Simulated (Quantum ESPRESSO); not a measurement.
## AlGaN2 (alloy, x = 0.5, one random ordering in a cell of 16 atoms, cell built by hand): band edges, effective masses and transport

How do electrons and holes move in AlGaN2 (alloy, x = 0.5, one random ordering in a cell of 16 atoms, cell built by hand)? Find the band edges, their curvature and the transport coefficients against doping.

Method: DFT PBEsol, scalar-relativistic, plane waves, GBRV ultrasoft pseudopotentials, in Quantum ESPRESSO 7.5.

The structure was built from a prototype and need not be the compound's stable phase.

**1. The starting structure**

It takes space group Ima2 (No. 46, orthorhombic). The conventional cell has a = 6.279 Å, b = 6.279 Å, c = 8.880 Å, α = 90.00°, β = 90.00°, γ = 90.00°. Ga has 4 N at 1.92 Å nearest. Nearest to Al lie 4 N at 1.92 Å. Al has 4 N at 1.92 Å nearest. Nearest to N lie 2 Al at 1.92 Å and 2 Ga at 1.92 Å. Nearest to N lie 3 Ga at 1.92 Å and 1 Al at 1.92 Å. Farther neighbours and most contacts between anions are not listed.

**2. A first look on a coarse mesh**

A cheap first run: it tells metal from semiconductor and sets the mesh and the occupations of what follows.

The input, probe.in:

```
&CONTROL
  calculation = 'scf'
  prefix      = 'x'
  outdir      = './tmp'
  pseudo_dir  = './pseudo'
  tprnfor     = .true.
  tstress     = .true.
  verbosity   = 'high'
/
&SYSTEM
  ibrav       = 0
  nat         = 16
  ntyp        = 3
  ecutwfc     = 45.0
  ecutrho     = 270.0
  occupations = 'smearing'
  smearing    = 'gaussian'
  degauss     = 0.01
/
&ELECTRONS
  conv_thr         = 1.0d-07
  mixing_beta      = 0.7
  electron_maxstep = 100
/
ATOMIC_SPECIES
 Ga     69.7230  Ga.upf
 Al     26.9815  Al.upf
 N      14.0070  N.upf
CELL_PARAMETERS angstrom
    -3.139554000    3.139554000    4.440000000
     3.139554000   -3.139554000    4.440000000
     3.139554000    3.139554000   -4.440000000
ATOMIC_POSITIONS crystal
 Ga     0.000000000   0.000000000   0.500000000
 Ga     0.500000000   0.000000000   0.500000000
 Al     0.000000000   0.000000000   0.000000000
 Al     0.500000000   0.000000000   0.000000000
 Al     0.000000000   0.500000000   0.000000000
 Ga     0.500000000   0.500000000   0.000000000
 Al     0.000000000   0.500000000   0.500000000
 Ga     0.500000000   0.500000000   0.500000000
 N      0.125000000   0.875000000   0.250000000
 N      0.625000000   0.875000000   0.250000000
 N      0.125000000   0.875000000   0.750000000
 N      0.625000000   0.875000000   0.750000000
 N      0.125000000   0.375000000   0.750000000
 N      0.625000000   0.375000000   0.750000000
 N      0.125000000   0.375000000   0.250000000
 N      0.625000000   0.375000000   0.250000000
K_POINTS automatic
 4 4 4 0 0 0
```

Command:

```
$ OMP_NUM_THREADS=1 mpirun -n 4 pw.x -nk 4 -in probe.in > probe.out
```

The program printed:

```text
Program PWSCF v.7.5

     This program is part of the open-source Quantum ESPRESSO suite
     for quantum simulation of materials; please cite
         "P. Giannozzi et al., J. Phys.:Condens. Matter 21 395502 (2009);
         "P. Giannozzi et al., J. Phys.:Condens. Matter 29 465901 (2017);
         "P. Giannozzi et al., J. Chem. Phys. 152 154105 (2020);
     in publications or presentations arising from this work. More details at

     Message from routine setup:
     using ibrav=0 with symmetry is DISCOURAGED, use correct ibrav instead

     G-vector sticks info
     --------------------
     sticks:   dense  smooth     PW     G-vecs:    dense   smooth      PW
     Sum        3017    2025    641                88275    48119    8609

     Using Slab Decomposition

     bravais-lattice index     =            0
     lattice parameter (alat)  =      11.8658  a.u.
     unit-cell volume          =    1181.3415 (a.u.)^3
     number of atoms/cell      =           16
     number of atomic types    =            3
     number of electrons       =       128.00
     number of Kohn-Sham states=           77
     kinetic-energy cutoff     =      45.0000  Ry
     charge density cutoff     =     270.0000  Ry
     scf convergence threshold =      1.0E-07
     mixing beta               =       0.7000
     number of iterations used =            8  plain     mixing
     Exchange-correlation= SLA  PW   PSX  PSC
                           (   1   4  10   8   0   0   0)

     celldm(1)=  11.865795  celldm(2)=   0.000000  celldm(3)=   0.000000
     celldm(4)=   0.000000  celldm(5)=   0.000000  celldm(6)=   0.000000

     crystal axes: (cart. coord. in units of alat)
               a(1) = (  -0.500000   0.500000   0.707107 )
               a(2) = (   0.500000  -0.500000   0.707107 )
               a(3) = (   0.500000   0.500000  -0.707107 )

     reciprocal axes: (cart. coord. in units 2 pi/alat)
               b(1) = (  0.000000  1.000000  0.707107 )
               b(2) = (  1.000000  0.000000  0.707107 )
               b(3) = (  1.000000  1.000000  0.000000 )

     PseudoPot. # 1 for Ga read from file:
     ./pseudo/Ga.upf
     Pseudo is Ultrasoft + core correction, Zval = 19.0
     Using radial grid of  871 points,  6 beta functions with:
                l(1) =   0
                l(2) =   0
                l(3) =   1
                l(4) =   1
                l(5) =   2
                l(6) =   2
     Q(r) pseudized with  8 coefficients,  rinner =    1.250   1.250   1.250
                                                       1.250   1.250

     PseudoPot. # 2 for Al read from file:
     ./pseudo/Al.upf
     Pseudo is Ultrasoft + core correction, Zval =  3.0
     Using radial grid of  893 points,  3 beta functions with:
                l(1) =   0
                l(2) =   1
                l(3) =   2
     Q(r) pseudized with  8 coefficients,  rinner =    0.900   0.900   0.900
                                                       0.900   0.900

     PseudoPot. # 3 for N  read from file:
     ./pseudo/N.upf
     Pseudo is Ultrasoft + core correction, Zval =  5.0
     Using radial grid of  729 points,  4 beta functions with:
                l(1) =   0
                l(2) =   0
                l(3) =   1
                l(4) =   1
     Q(r) pseudized with  8 coefficients,  rinner =    0.900   0.900   0.900

     atomic species   valence    mass     pseudopotential
     Ga               19.00    69.72300     Ga( 1.00)
     Al                3.00    26.98150     Al( 1.00)
     N                 5.00    14.00700     N ( 1.00)

      4 Sym. Ops. (no inversion) found ( 2 have fractional translation)

                                    s                        frac. trans.

      isym =  1     identity

 cryst.   s( 1) = (     1          0          0      )
                  (     0          1          0      )
                  (     0          0          1      )

 cart.    s( 1) = (  1.0000000  0.0000000  0.0000000 )
                  (  0.0000000  1.0000000 -0.0000000 )
                  (  0.0000000  0.0000000  1.0000000 )

      isym =  2     180 deg rotation - cart. axis [0,0,1]

 cryst.   s( 2) = (     0          1          0      )
                  (     1          0          0      )
                  (    -1         -1         -1      )

 cart.    s( 2) = ( -1.0000000 -0.0000000  0.0000000 )
                  ( -0.0000000 -1.0000000 -0.0000000 )
                  ( -0.0000000 -0.0000000  1.0000000 )

      isym =  3     inv. 180 deg rotation - cart. axis [0,1,0]

 cryst.   s( 3) = (     0          0         -1      )    f =(  0.0000000 )
                  (     1          1          1      )       ( -0.5000000 )
                  (    -1          0          0      )       ( -0.5000000 )

 cart.    s( 3) = (  1.0000000 -0.0000000  0.0000000 )    f =( -0.5000000 )
                  (  0.0000000 -1.0000000 -0.0000000 )       (  0.0000000 )
                  (  0.0000000 -0.0000000  1.0000000 )       ( -0.0000000 )

      isym =  4     inv. 180 deg rotation - cart. axis [1,0,0]

 cryst.   s( 4) = (     1          1          1      )    f =(  0.0000000 )
                  (     0          0         -1      )       ( -0.5000000 )
                  (     0         -1          0      )       (  0.5000000 )

 cart.    s( 4) = ( -1.0000000  0.0000000  0.0000000 )    f =(  0.0000000 )
                  (  0.0000000  1.0000000 -0.0000000 )       (  0.5000000 )
                  ( -0.0000000  0.0000000  1.0000000 )       ( -0.7071068 )

   Cartesian axes

     site n.     atom                  positions (alat units)
         1        Ga     tau(   1) = (   0.2500000   0.2500000  -0.3535534  )
         2        Ga     tau(   2) = (   0.0000000   0.5000000   0.0000000  )
         3        Al     tau(   3) = (   0.0000000   0.0000000   0.0000000  )
         4        Al     tau(   4) = (  -0.2500000   0.2500000   0.3535534  )
         5        Al     tau(   5) = (   0.2500000  -0.2500000   0.3535534  )
         6        Ga     tau(   6) = (   0.0000000   0.0000000   0.7071068  )
         7        Al     tau(   7) = (   0.5000000   0.0000000   0.0000000  )
         8        Ga     tau(   8) = (   0.2500000   0.2500000   0.3535534  )
         9        N      tau(   9) = (   0.5000000  -0.2500000   0.5303301  )
        10        N      tau(  10) = (   0.2500000  -0.0000000   0.8838835  )
        11        N      tau(  11) = (   0.7500000  -0.0000000   0.1767767  )
        12        N      tau(  12) = (   0.5000000   0.2500000   0.5303301  )
        13        N      tau(  13) = (   0.5000000   0.2500000  -0.1767767  )
[...]
occupation numbers
[...]
k =-1.0000-0.2500-0.1768 (  6020 PWs)   bands (ev):

[...]
occupation numbers
[...]
k = 0.0000 0.5000 0.0000 (  6007 PWs)   bands (ev):

[...]
occupation numbers
[...]
k =-0.7500-0.2500 0.0000 (  6008 PWs)   bands (ev):

[...]
occupation numbers
[...]
k =-1.0000-1.0000-0.7071 (  5962 PWs)   bands (ev):

[...]
occupation numbers
[...]
k = 0.0000 0.2500-0.1768 (  6024 PWs)   bands (ev):

[...]
occupation numbers
[...]
k = 0.2500 0.5000-0.1768 (  6020 PWs)   bands (ev):

[...]
16.9172  16.9439  17.3177  17.3911  17.9417

     occupation numbers
[...]
0.0000   0.0000   0.0000   0.0000   0.0000

          k =-0.0000-0.5000 0.3536 (  6062 PWs)   bands (ev):

[...]
17.1513  17.1858  17.3105  17.7430  18.0665

     occupation numbers
[...]
0.0000   0.0000   0.0000   0.0000   0.0000

          k =-0.2500-1.0000 0.1768 (  6020 PWs)   bands (ev):

[...]
16.9066  16.9481  17.3249  17.3408  17.9429

     occupation numbers
[...]
0.0000   0.0000   0.0000   0.0000   0.0000

          k = 0.5000 0.0000-0.0000 (  6007 PWs)   bands (ev):

[...]
16.6093  16.7193  17.2162  17.2600  17.7369

     occupation numbers
[...]
1.0000   1.0000   1.0000   1.0000   1.0000   1.0000   1.0000   1.0000
     1.0000   1.0000   1.0000   1.0000   1.0000   1.0000   1.0000   1.0000
     1.0000   1.0000   1.0000   1.0000   1.0000   1.0000   1.0000   1.0000
     1.0000   1.0000   1.0000   1.0000   1.0000   1.0000   1.0000   1.0000
     1.0000   1.0000   1.0000   1.0000   1.0000   1.0000   1.0000   1.0000
     1.0000   1.0000   1.0000   1.0000   1.0000   1.0000   1.0000   1.0000
     1.0000   1.0000   1.0000   1.0000   1.0000   1.0000   1.0000   1.0000
     0.0000   0.0000   0.0000   0.0000   0.0000   0.0000   0.0000   0.0000
     0.0000   0.0000   0.0000   0.0000   0.0000

     the Fermi energy is     9.7389 ev

!    total energy              =   -1848.53108760 Ry
     estimated scf accuracy    <          4.0E-09 Ry
     smearing contrib. (-TS)   =      -0.00000000 Ry
     internal energy E=F+TS    =   -1848.53108760 Ry

     The total energy is F=E-TS. E is the sum of the following terms:
     one-electron contribution =   -1637.08020810 Ry
     hartree contribution      =     886.05082355 Ry
     xc contribution           =    -253.03237814 Ry
     ewald contribution        =    -844.46932492 Ry

     convergence has been achieved in  11 iterations

     Forces acting on atoms (cartesian axes, Ry/au):

     atom    1 type  1   force =    -0.00000000    0.00099843   -0.00001123
     atom    2 type  1   force =    -0.00000000   -0.00000000   -0.00075661
     atom    3 type  2   force =     0.00000000    0.00000000    0.00146365
     atom    4 type  2   force =    -0.00000000   -0.00213800   -0.00001119
     atom    5 type  2   force =    -0.00000000    0.00213800   -0.00001119
     atom    6 type  1   force =     0.00000000   -0.00000000   -0.00075661
     atom    7 type  2   force =     0.00000000    0.00000000    0.00146365
     atom    8 type  1   force =     0.00000000   -0.00099843   -0.00001123
     atom    9 type  3   force =    -0.03109843   -0.03059420   -0.00002327
     atom   10 type  3   force =     0.00000000   -0.03067993    0.02133230
     atom   11 type  3   force =    -0.00000000    0.03153093   -0.02197040
     atom   12 type  3   force =     0.03109843    0.03059420   -0.00002327
     atom   13 type  3   force =     0.03109843   -0.03059420   -0.00002327
     atom   14 type  3   force =     0.00000000    0.03067993    0.02133230
     atom   15 type  3   force =    -0.00000000   -0.03153093   -0.02197040
     atom   16 type  3   force =    -0.03109843    0.03059420   -0.00002327
     The non-local contrib.  to forces
[...]
The ionic contribution  to forces
[...]
The local contribution  to forces
[...]
The core correction contribution to forces
[...]
The Hubbard contrib.    to forces
[...]
The SCF correction term to forces
[...]
atom    9 type  3   force =     0.00000508   -0.00000079    0.00003334
     atom   10 type  3   force =     0.00000000    0.00000957   -0.00003892
     atom   11 type  3   force =    -0.00000000   -0.00000841   -0.00003339
     atom   12 type  3   force =    -0.00000508    0.00000079    0.00003334
     atom   13 type  3   force =    -0.00000508   -0.00000079    0.00003334
     atom   14 type  3   force =    -0.00000000   -0.00000957   -0.00003892
     atom   15 type  3   force =     0.00000000    0.00000841   -0.00003339
     atom   16 type  3   force =     0.00000508    0.00000079    0.00003334

     Total force =     0.115652     Total SCF correction =     0.000131

     Computing stress (Cartesian axis) and pressure

          total   stress  (Ry/bohr**3)                   (kbar)     P=        0.42
   0.00000376  -0.00000000   0.00000000            0.55       -0.00        0.00
  -0.00000000  -0.00000154   0.00000000           -0.00       -0.23        0.00
  -0.00000000  -0.00000000   0.00000640           -0.00       -0.00        0.94

     kinetic stress (kbar)  15505.11      0.00      0.00
                                0.00  15503.80      0.00
                                0.00      0.00  15506.40

     local   stress (kbar) -24346.98      0.00     -0.00
                                0.00   1350.23      0.00
                               -0.00      0.00 -21905.90

     nonloc. stress (kbar)   6443.13      0.00      0.00
                                0.00   6442.88      0.00
                                0.00      0.00   6443.21

     hartree stress (kbar)  41341.00     -0.00     -0.00
                               -0.00  28849.92      0.00
                               -0.00      0.00  40143.45

     exc-cor stress (kbar)  -3185.85      0.00     -0.00
                                0.00  -3185.83     -0.00
                               -0.00     -0.00  -3185.85

     corecor stress (kbar)  -5520.33     -0.00     -0.00
                               -0.00  -5520.31     -0.00
                               -0.00     -0.00  -5520.33

     ewald   stress (kbar) -30235.54     -0.00      0.00
                               -0.00 -43440.91      0.00
                                0.00      0.00 -31480.04

     hubbard stress (kbar)      0.00      0.00      0.00
                                0.00      0.00      0.00
                                0.00      0.00      0.00

     DFT-D   stress (kbar)      0.00      0.00      0.00
[...]
XDM     stress (kbar)      0.00      0.00      0.00
[...]
dft-nl  stress (kbar)      0.00      0.00      0.00
                                0.00      0.00      0.00
                                0.00      0.00      0.00

     TS-vdW  stress (kbar)      0.00      0.00      0.00
                                0.00      0.00      0.00
                                0.00      0.00      0.00

     MDB     stress (kbar)      0.00      0.00      0.00
                                0.00      0.00      0.00
                                0.00      0.00      0.00

     3D-RISM stress (kbar)      0.00      0.00      0.00
                                0.00      0.00      0.00
                                0.00      0.00      0.00

     Writing all to output data dir ./tmp/x.save/ :
     XML data file, charge density, pseudopotentials, collected wavefunctions

   JOB DONE.
```

Elapsed: 85 s, on 4 MPI ranks of Arm Neoverse V2, shared host; peak memory 0.24 GiB; 5.7 min of CPU time.

This step gave:

```yaml
free_energy: -25150.5467 eV
energy_per_atom: -1571.9092 eV
volume_per_atom: 10.94 Å³
pressure: 0.042 GPa
gap_on_the_ground_state_mesh: 2.737 eV
```

Force by atom:

| atom | x (eV/Å) | y (eV/Å) | z (eV/Å) | size |
| --- | --- | --- | --- | --- |
| Ga1 | 0.00 | 0.03 | 0.00 | 0.03 |
| Ga2 | 0.00 | 0.00 | -0.02 | 0.02 |
| Al3 | 0.00 | 0.00 | 0.04 | 0.04 |
| Al4 | 0.00 | -0.05 | 0.00 | 0.05 |
| Al5 | 0.00 | 0.05 | 0.00 | 0.05 |
| Ga6 | 0.00 | 0.00 | -0.02 | 0.02 |
| Al7 | 0.00 | 0.00 | 0.04 | 0.04 |
| Ga8 | 0.00 | -0.03 | 0.00 | 0.03 |
| N9 | -0.80 | -0.79 | 0.00 | 1.12 |
| N10 | 0.00 | -0.79 | 0.55 | 0.96 |
| N11 | 0.00 | 0.81 | -0.56 | 0.99 |
| N12 | 0.80 | 0.79 | 0.00 | 1.12 |
| N13 | 0.80 | -0.79 | 0.00 | 1.12 |
| N14 | 0.00 | 0.79 | 0.55 | 0.96 |
| N15 | 0.00 | -0.81 | -0.56 | 0.99 |
| N16 | -0.80 | 0.79 | 0.00 | 1.12 |

The cell starts near rest (0.0 GPa), and the mesh shows a gap of 2.74 eV.

(Continued in part 2 of 7.)

[Launcher and loader lines and one remark on files are left out of these logs.]

[Logs are printed without paths, hosts, clocks, repeated set-up lines and the standing remarks that a program may print on its own settings, such as how far it seeks lower states.]

[Hosts, paths, dates, database ids (printed as entryN), source tags and the programs' standing remarks are cut or masked in the printed files.]
